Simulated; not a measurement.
# Calculated records

## As in Ru(0001), 2x2: scattering by a point defect

The cell holds 64 atoms: 63 Ru and 1 As. Its edges and angles: a = 5.412 Å, b = 5.412 Å, c = 34.255 Å, α = 90.0°, β = 90.0°, γ = 120.0°. It derives from Ru. Regions: lead, 40 atoms (40 Ru); scattering region, 24 atoms (23 Ru and 1 As). The structure is stacked along c, and the current runs across the ab planes.

* method: plane-wave DFT, PBE, PAW files; relaxation with the lead's layers held; PAW set soft_1 (and 2 further levels or steps)
* program: unnamed code
* settings of one run: cutoff 420 eV, 5×5×1 k-mesh, Fermi-Dirac occupations, smearing width 0.1 eV, face Ru(0001), defect As, site substitutional, lateral cell 2x2, PAW set soft 1
* cost: 3 runs, 8.2 min in all on 4 threads of Intel Xeon Platinum 8488C (Sapphire Rapids), shared host (the runs of this entry)
* notes: This run has no spin polarisation although its electron count is odd. The program’s warnings: symmetry narrowed by constraints.
* share of channels that pass, rigid: 0.568
* area resistance, rigid: 0.424 fΩ m²
* resistivity per at.% from the area resistance, times 3/4, rigid: 5.94 µΩ cm
* share of channels that pass, relaxed: 0.577
* area resistance, relaxed: 0.437 fΩ m²
* resistivity per at.% from the area resistance, times 3/4, relaxed: 6.13 µΩ cm

The plane of defects adds 0.44 fΩ m². Scaled to one atomic per cent that is 8.2 µΩ cm as it stands and 6.1 with the factor 3/4 for isotropic scattering on a spherical Fermi surface; with the reflection in place of the resistance taken as linear in the density it would be 3.5. These are rough estimates of the dilute value, not bounds. One As in each 2x2 cell reflects 42 % of the lead's channels.

[Hosts, paths, dates, database ids (printed as entryN), source tags and the programs' standing remarks are cut or masked in the printed files.]
